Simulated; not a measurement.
## BaNiGe in the AlB2 type: Migdal–Eliashberg transition temperature

What Tc do the phonons of BaNiGe in the AlB2 type give, and how does it depend on μ*? The cell shown first is a relaxed one, from steps not shown here.

Method: DFT PBE, scalar-relativistic, plane waves, PAW; PAW set soft_1.

The structure was built from a prototype and need not be the compound's stable phase.

## 1. The cell after earlier relaxation steps

The structure is hexagonal, space group P-6m2 (No. 187). The conventional cell has a = 4.165 Å, b = 4.165 Å, c = 4.997 Å, α = 90.00°, β = 90.00°, γ = 120.00°. Nearest to Ba lie 6 Ge at 3.47 Å and 6 Ni at 3.47 Å. Nearest to Ge lie 3 Ni at 2.40 Å and 6 Ba at 3.47 Å. Nearest to Ni lie 3 Ge at 2.40 Å and 6 Ba at 3.47 Å. Farther neighbours are not listed.

## 2. Coupling and resistivity: q 3×3×2, k 6×6×4, scattering 12×12×8

The run that gives the couplings also evaluates McMillan's and Allen and Dynes's formulas and, where asked, the Eliashberg equations, over a range of μ*.

Input file input.yaml:

```yaml
crystal:
  lattice:
    - [4.1647768756, 0.0, 0.0]
    - [-2.0823884378, 3.6068025754, 0.0]
    - [0.0, 0.0, 4.997350653]
  atoms:
    - { symbol: Ba, position: [0.0, 0.0, 0.0] }
    - { symbol: Ge, position: [0.3333333333, 0.6666666667, 0.5] }
    - { symbol: Ni, position: [0.6666666667, 0.3333333333, 0.5] }
kpoints:
  mp_grid: { grid: [6, 6, 4] }
hamiltonian:
  xc: pbe
  pseudopotentials: { kind: paw, paw: { folder: soft_1 } }
scf:
  occupations: { method: methfessel_paxton, width: 0.2 }
output:
  eigenvalues: true
phonons:
  method: dfpt
  qmesh: [3, 3, 2]
  temperatures: { t_max: 1000, t_step: 50 }
  qpath:
    path:
      - [[0.0, 0.0, 0.0], [0.5, 0.0, 0.0], [0.33333333, 0.33333333, 0.0], [0.0, 0.0, 0.0], [0.0, 0.0, 0.5], [0.5, 0.0, 0.5], [0.33333333, 0.33333333, 0.5], [0.0, 0.0, 0.5]]
      - [[0.5, 0.0, 0.5], [0.5, 0.0, 0.0]]
      - [[0.33333333, 0.33333333, 0.5], [0.33333333, 0.33333333, 0.0]]
    npoints: 10
  electrical_resistivity:
    mesh: [12, 12, 8]
    temperatures: [20.0, 50.0, 77.0, 100.0, 150.0, 200.0, 300.0, 400.0, 600.0, 800.0]
  superconductivity: { mesh: [12, 12, 8] }
```

On the command line:

```console
dft run input.yaml --threads 4 --pin off --max-ram 12288MiB --backend cpu --events-out ev --progress --plain --runs-dir out
```

Numbers of over 12 decimals in the logs are rounded to 6 here.

Log:

```text
Warning: phonons: the dynamical matrix that this run interpolates holds no multipole term above the dipole-dipole one, and a site of this crystal is no centre of inversion, so its interpolated transverse optical and acoustic branches and sound speeds can stay off near Gamma, and the density of states and the thermodynamics with them. What a run solves at a wave vector of phonons.qpoints, Gamma apart, where the deck admits one, is free of this, and under fd what a larger phonons.supercell samples
Engine: dft, aarch64-unknown-linux-gnu
Pseudopotentials: kind: paw
Pseudopotential: Ba, paw, valence charge 10, recommended cutoff 420 eV (normal), soft_1/Ba.paw
Pseudopotential: Ge, paw, valence charge 14, recommended cutoff 420 eV (normal), soft_1/Ge.paw
Pseudopotential: Ni, paw, valence charge 18, recommended cutoff 420 eV (normal), soft_1/Ni.paw
Functional definition: PBE
  parameter kappa = 0.804
  parameter beta = 0.066725
  exchange = pbe_x(kappa = kappa, mu = beta*pi^2/3)
  correlation = pbe_c(beta = beta)
Crystal: 3 atoms, lattice volume = 75.068 Å³
Basis set: ecut = 420 eV, 1427 PW (Γ), exchange–correlation on 60×60×72 points (8 copies of the dense FFT grid, shifted against one another)
Bands: 26, of which v1, the nominal top of the filled ones, is band 21 counted from 1 (20 counted from 0)
Symmetry: 12 space group operations
k-points: 21 of 144 (time reversal used)
Non-local potential: Ba, projectors of the file, l = 0: 3, l = 1: 2, l = 2: 2, l = 3: 2
Non-local potential: Ge, projectors of the file, l = 0: 2, l = 1: 2, l = 2: 3, l = 3: 1
Non-local potential: Ni, projectors of the file, l = 0: 3, l = 1: 2, l = 2: 3, l = 3: 1
PAW form: soft (Blöchl's): semilocal exchange-correlation on the pseudo side does not see the compensation charge
PAW one-centre angular grid: Ba, 194 points (default); XC on 64 Gauss nodes
PAW one-centre angular grid: Ge, 590 points (default); XC on 64 Gauss nodes
PAW one-centre angular grid: Ni, 590 points (default); XC on 64 Gauss nodes
Initial density: superposition of atomic densities (chi_scale 0.1, normalization cell, long waves kept (reshape's long-wave potential 0.00 eV rms))
Initial wavefunctions: pseudopotential atomic-orbital guess
Functional: x = pbe(κ = 0.804, μ = 0.219515), c = pbe(β = 0.066725)
SCF iter   1: F=—  HF=-16086.150664 eV  |F-HF|=—  |Δ(HF+E_count)|=         —  Δρ=3.32e-2  dr2=1.66e0  ethr=3.10e-3  ⟨swp⟩=8.0  Hψ=2778  notcnv=0
preconditioner: auto → Resta (q_TF=auto, 2.477 Å⁻¹)  ε∞=4.6  [insulator: Δε(μ)=0.164 eV  Ē_g=12.758 eV  σ=0.200 eV  W_gap=0.62  n_scr=20 (ndim 8)  ℏωp=24.2 eV  f_vac=0.000  D(μ)=2.21/eV (n_scr^D=20)  ε∞_Penn≈4.6]
SCF iter   2: F=—  HF=-16085.678358 eV  |F-HF|=—  |Δ(HF+E_count)|=   4.72e-1  S|Δr|=    0.00e0  Δρ=1.75e-2  dr2=3.76e-1  ethr=3.10e-3  ⟨swp⟩=2.9  Hψ=1193  notcnv=0  defer=6
preconditioner: auto → Kerker (q_TF=auto, 2.477 Å⁻¹)  [metal: Δε(μ)=0.119 eV  Ē_g=13.463 eV  σ=0.200 eV  W_gap=0.46  n_scr=20 (ndim 8)  ℏωp=24.2 eV  f_vac=0.000  D(μ)=2.63/eV (n_scr^D=22)]
SCF iter   3: F=—  HF=-16085.578481 eV  |F-HF|=—  |Δ(HF+E_count)|=   9.99e-2  S|Δr|=    0.00e0  Δρ=7.42e-3  dr2=5.50e-2  ethr=8.95e-4  ⟨swp⟩=2.2  Hψ=980  notcnv=0  defer=6
SCF iter   4: F=—  HF=-16085.567453 eV  |F-HF|=—  |Δ(HF+E_count)|=   1.10e-2  S|Δr|=    0.00e0  Δρ=3.08e-3  dr2=1.25e-2  ethr=1.31e-4  ⟨swp⟩=2.0  Hψ=899  notcnv=0  defer=6
SCF iter   5: F=—  HF=-16085.567875 eV  |F-HF|=—  |Δ(HF+E_count)|=   4.22e-4  S|Δr|=    0.00e0  Δρ=1.23e-3  dr2=2.26e-3  ethr=2.99e-5  ⟨swp⟩=1.7  Hψ=714  notcnv=0  defer=6
SCF iter   6: F=—  HF=-16085.568127 eV  |F-HF|=—  |Δ(HF+E_count)|=   2.52e-4  S|Δr|=    0.00e0  Δρ=7.47e-4  dr2=3.28e-4  ethr=5.37e-6  ⟨swp⟩=2.0  Hψ=767  notcnv=0  defer=6
SCF iter   7: F=—  HF=-16085.568109 eV  |F-HF|=—  |Δ(HF+E_count)|=   1.83e-5  S|Δr|=    0.00e0  Δρ=2.76e-4  dr2=6.28e-5  ethr=7.82e-7  ⟨swp⟩=2.6  Hψ=901  notcnv=0  defer=6
SCF iter   8: F=—  HF=-16085.568135 eV  |F-HF|=—  |Δ(HF+E_count)|=   2.61e-5  S|Δr|=    0.00e0  Δρ=7.15e-5  dr2=7.69e-6  ethr=1.50e-7  ⟨swp⟩=1.0  Hψ=589  notcnv=0  defer=6
SCF iter   9: F=—  HF=-16085.568155 eV  |F-HF|=—  |Δ(HF+E_count)|=   2.00e-5  S|Δr|=    0.00e0  Δρ=2.10e-5  dr2=6.82e-7  ethr=1.83e-8  ⟨swp⟩=2.0  Hψ=867  notcnv=0  defer=6
SCF iter  10: F=—  HF=-16085.568154 eV  |F-HF|=—  |Δ(HF+E_count)|=   1.02e-6  S|Δr|=    0.00e0  Δρ=9.24e-6  dr2=6.73e-8  ethr=1.62e-9  ⟨swp⟩=3.0  Hψ=1030  notcnv=0  defer=6
[...]
SCF 1 converged in 15 iterations: F = -16085.568154 eV  dr2 = 1.45e-12
  greatest PAW one-centre occupation: 1.001 electrons in one spin orbital (limit 2), on the Ni atom at site 2 (counted from 0), in its partial waves of l = 1
Initial density: read from a saved state, or passed on in memory by an earlier SCF of this step, an earlier step, the calling program or the single point that the run made first
[...]
eigensolver tolerance schedule: the retry pair's looser diagonalisation over-reported the residual by 478427.36 of it (diagonalisation noise at an unbounded share of the residual, at the tolerance the schedule requests for it); recorded, not acted on — ethr = c·dr2/N_el stays at c = 1.0e-1
preconditioner: auto → Kerker (q_TF=auto, 2.477 Å⁻¹)  [metal: Δε(μ)=0.122 eV  Ē_g=13.871 eV  σ=0.200 eV  W_gap=0.49  n_scr=20 (ndim 8)  ℏωp=24.2 eV  f_vac=0.000  D(μ)=2.87/eV (n_scr^D=22)]
[...]
SCF 2 converged in 8 iterations: F = -16085.568154 eV  dr2 = 4.58e-12
phonons: the bands overlap, so this run is a metal and interpolates without the dipole-dipole term. If the crystal is really an insulator or semiconductor, its LO-TO splitting is missing
NSCF: frozen V_eff on 21 k-points
WARN: eigensolver did not converge (k=0): 1 band(s) unlocked after 20 sweeps at ethr=1.75e-12 eV (storage-precision floor; scheduled 1.00e-12 eV) (lowest unlocked band 25, counted from 0; max residual 4.75e-6 eV among the unlocked bands, 4.75e-6 eV over every band; other slots of this pass that fall short are told together in one closing line; warning suppressed until the next SCF loop or pass starts)
WARN: eigensolver did not converge in 2 slots of this pass, the one above among them; of largest residual over every band (k=0): 1 band(s) unlocked (lowest unlocked band 25, counted from 0; max residual 4.75e-6 eV among the unlocked bands, 4.75e-6 eV over every band); of lowest unlocked band (k=0): band 25
NSCF: frozen V_eff on 39 k-points
[...]
150.00      3.9132e1              no      1.9994e1      1.9994e1      7.7408e1        4.0558e1          3.8322e1
    200.00      5.4055e1              no      2.7611e1      2.7611e1      1.0694e2        5.6181e1          5.2982e1
    300.00      8.3835e1              no      4.2285e1      4.2285e1      1.6694e2        8.7974e1          8.2271e1
    400.00      1.1444e2              no      5.6376e1      5.6376e1      2.3055e2        1.2108e2          1.1242e2
    600.00      1.7963e2              no      8.2970e1      8.2970e1      3.7294e2        1.9192e2          1.7680e2
    800.00      2.4992e2              no      1.0760e2      1.0760e2      5.3457e2        2.6843e2          2.4636e2
  mean free path at 20 K (of a tensor a third of its trace): 479 nm by what each carries, 327 by the Fermi surface alone
  Hall coefficient in a weak field at 20 K (a third of the trace): -2.922e-11 m³/C (as a tensor it moves by 19.9 % between the two finest meshes); by each state's relaxation time: -2.420e-11 m³/C; by a constant relaxation time: -1.139e-10 m³/C
  mean free path at 50 K (of a tensor a third of its trace): 30.5 nm by what each carries, 24.0 by the Fermi surface alone
  Hall coefficient in a weak field at 50 K (a third of the trace): -4.483e-11 m³/C (as a tensor it moves by 17.3 % between the two finest meshes); by each state's relaxation time: -5.095e-11 m³/C; by a constant relaxation time: -1.118e-10 m³/C
  mean free path at 77 K (of a tensor a third of its trace): 13.7 nm by what each carries, 11.3 by the Fermi surface alone
  Hall coefficient in a weak field at 77 K (a third of the trace): -5.122e-11 m³/C (as a tensor it moves by 17.1 % between the two finest meshes); by each state's relaxation time: -5.881e-11 m³/C; by a constant relaxation time: -1.099e-10 m³/C
  mean free path at 100 K (of a tensor a third of its trace): 9.35 nm by what each carries, 7.80 by the Fermi surface alone
  Hall coefficient in a weak field at 100 K (a third of the trace): -5.414e-11 m³/C (as a tensor it moves by 17.3 % between the two finest meshes); by each state's relaxation time: -6.215e-11 m³/C; by a constant relaxation time: -1.087e-10 m³/C
  mean free path at 150 K (of a tensor a third of its trace): 5.64 nm by what each carries, 4.73 by the Fermi surface alone
  Hall coefficient in a weak field at 150 K (a third of the trace): -5.769e-11 m³/C (as a tensor it moves by 18.1 % between the two finest meshes); by each state's relaxation time: -6.603e-11 m³/C; by a constant relaxation time: -1.067e-10 m³/C
  mean free path at 200 K (of a tensor a third of its trace): 4.11 nm by what each carries, 3.42 by the Fermi surface alone
  Hall coefficient in a weak field at 200 K (a third of the trace): -6.016e-11 m³/C (as a tensor it moves by 18.3 % between the two finest meshes); by each state's relaxation time: -6.864e-11 m³/C; by a constant relaxation time: -1.046e-10 m³/C
  mean free path at 300 K (of a tensor a third of its trace): 2.72 nm by what each carries, 2.23 by the Fermi surface alone
  Hall coefficient in a weak field at 300 K (a third of the trace): -6.378e-11 m³/C (as a tensor it moves by 17.0 % between the two finest meshes); by each state's relaxation time: -7.229e-11 m³/C; by a constant relaxation time: -9.845e-11 m³/C
  mean free path at 400 K (of a tensor a third of its trace): 2.06 nm by what each carries, 1.66 by the Fermi surface alone
  Hall coefficient in a weak field at 400 K (a third of the trace): -6.462e-11 m³/C (as a tensor it moves by 15.3 % between the two finest meshes); by each state's relaxation time: -7.296e-11 m³/C; by a constant relaxation time: -8.960e-11 m³/C
  mean free path at 600 K (of a tensor a third of its trace): 1.40 nm by what each carries, 1.11 by the Fermi surface alone
  Hall coefficient in a weak field at 600 K (a third of the trace): -5.334e-11 m³/C (as a tensor it moves by 15.1 % between the two finest meshes); by each state's relaxation time: -6.140e-11 m³/C; by a constant relaxation time: -6.603e-11 m³/C
  mean free path at 800 K (of a tensor a third of its trace): 1.08 nm by what each carries, 0.840 by the Fermi surface alone
  Hall coefficient in a weak field at 800 K (a third of the trace): -2.657e-11 m³/C (as a tensor it moves by 18.9 % between the two finest meshes); by each state's relaxation time: -3.449e-11 m³/C; by a constant relaxation time: -3.836e-11 m³/C
  the resistivity times a path that all electrons share, by the Fermi surface of the deck's mesh alone (a third of the trace): 1.478e-15 Ω·m²
  not converged in the mesh (λ; λ_tr; the resistivity at 20 K by 227.15 %; the resistivity at 50 K by 218.93 %; the resistivity at 77 K by 215.19 %; the resistivity at 100 K by 213.11 %; the resistivity at 150 K by 208.74 %; the resistivity at 200 K by 203.50 %; the resistivity at 300 K by 190.62 %; the resistivity at 400 K by 175.96 %; the resistivity at 600 K by 146.77 %; the resistivity at 800 K by 122.53 %): betw [...]
  vibrations of 18 cells: unjudged by the run; compare a larger repeat
  the changes of the potential over all sites missed a rigid shift's by 0.00 % (the site terms' by 0.01 %)
  at the force constants' own smearing the fine mesh and the k-points of their solves give squared frequencies that differ by 28.5 % of the larger at the most, at (0, 0, -0.5)
--- Superconductivity: potentials and phonons of a 3×3×2 supercell ---
           mesh         λ    ħω_log (meV)  μ* declared at (meV)
        12×12×8    0.7133          10.092               12.351
          6×6×4    0.6050          10.454               12.766
  λ by the species' shares of the modes' patterns: Ba 0.2631, Ge 0.2044, Ni 0.2457
  with the Fermi level up to 26.8 meV (the hardest mode) off, states and modes as they are: density of states 1.4456 to 1.7880 /eV of one spin and cell, λ 0.6416 to 0.8122
  transition temperature on the deck's mesh (K), isotropic and anisotropic, restricted to the Fermi surface (FSR) and over the full bandwidth (FBW), and the last with the density of states resolved in a narrower window:
        μ*   McMillan   Allen–Dynes      iso. FSR      iso. FBW    aniso. FSR    aniso. FBW  narrow window
      0.08      4.957         5.174         4.874         4.889         5.124         5.157          5.157
      0.10      4.262         4.431         4.087         4.100         4.343         4.370          4.370
      0.12      3.606         3.736         3.372         3.383         3.630         3.653          3.652
      0.13      3.294         3.408         3.042         3.052         3.300         3.322          3.320
      0.14      2.994         3.093         2.731         2.741         2.988         3.008          3.007
      0.16      2.431         2.505         2.165         2.175         2.418         2.436          2.433
      0.20      1.472         1.511         1.260         1.270         1.491         1.508          1.503
  isotope coefficients −∂ln Tc/∂ln M under μ* = 0.13, the force constants as they are, of the isotropic transitions restricted to the Fermi surface and over the full bandwidth: Ba 0.126 and 0.127, Ge 0.154 and 0.154, Ni 0.131 and 0.131
  gaps at the Fermi level over the full bandwidth under μ* = 0.1, 1.092 K: 0.384 to 0.942 meV
  gaps at the Fermi level over the full bandwidth under μ* = 0.13, 0.830 K: 0.263 to 0.720 meV
  gaps at the Fermi level over the full bandwidth under μ* = 0.16, 0.609 K: 0.170 to 0.531 meV
  not converged in the mesh (λ, the transition temperature): between neighbouring meshes, the two finest first, λ moves by 15.18 % and the anisotropic transition temperature over the full bandwidth at μ* = 0.13 by 35.90 %; converged means that the two finest part by at most 2.00 % and 5.00 %
  vibrations of 18 cells: unjudged by the run; compare a larger repeat
  the changes of the potential over all sites missed a rigid shift's by 0.00 % (the site terms' by 0.01 %)
  at the force constants' own smearing the fine mesh and the k-points of their solves give squared frequencies that differ by 28.5 % of the larger at the most, at (0, 0, -0.5)
[key lines of the parts left out:]
SCF converged after 15 iterations
Free energy (F): -16085.568154 eV
Fermi energy:    10.088673 eV
```

Run time: 8.8 min. Hardware: 4 threads of Arm Neoverse V1, shared host; peak memory 4.9 GiB; 35 min of CPU time.

This run has no spin polarisation, although Ni can carry a moment.

Numbers from this step:

```
volume per atom                                                                : 25.02 Å³/atom
metallic on mesh                                                               : yes
gap on the k-mesh                                                              : 0 eV
zero point energy                                                              : 0.06335 eV/cell
share of imaginary modes in the plain interpolation between solved wavevectors : 0
highest frequency, solved or plainly interpolated                              : 222.4 cm⁻¹
Debye temperature (second moment)                                              : 233 K
resistivity at 300 K                                                           : 83.84 μΩ cm, mean of the axes
coupling constant λ                                                            : 0.7133
density of states at the Fermi level                                           : 1.593 states/eV a spin and cell
log mean phonon energy ħω_log                                                  : 10.09 meV
transport coupling constant λ_tr                                               : 0.7912, 0.7912, 0.7503 (xx, yy, zz)
Drude plasma energy                                                            : 4.654, 4.654, 2.317 eV (xx, yy, zz)
resistivity times mean free path                                               : 11.39, 11.39, 21.55 × 10⁻¹⁶ Ω m² (xx, yy, zz)
second-moment phonon energy ħω₂                                                : 12.35 meV
```

Transition temperatures:

```csv
μ*,McMillan Tc (K),Allen–Dynes Tc (K),isotropic Fermi-surface Tc (K),isotropic full bandwidth Tc (K),anisotropic Fermi-surface Tc (K),anisotropic full bandwidth Tc (K),anisotropic narrow window Tc (K)
0.08,4.96,5.17,4.87,4.89,5.12,5.16,5.16
0.1,4.26,4.43,4.09,4.1,4.34,4.37,4.37
0.12,3.61,3.74,3.37,3.38,3.63,3.65,3.65
0.13,3.29,3.41,3.04,3.05,3.3,3.32,3.32
0.14,2.99,3.09,2.73,2.74,2.99,3.01,3.01
0.16,2.43,2.51,2.17,2.17,2.42,2.44,2.43
0.2,1.47,1.51,1.26,1.27,1.49,1.51,1.5
```

[end of part 1 of 2]

[Logs are printed without paths, hosts, clocks, repeated set-up lines and the standing remarks that a program may print on its own settings, such as how far it seeks lower states.]

[Hosts, paths, dates, database ids (printed as entryN), source tags and the programs' standing remarks are cut or masked in the printed files.]
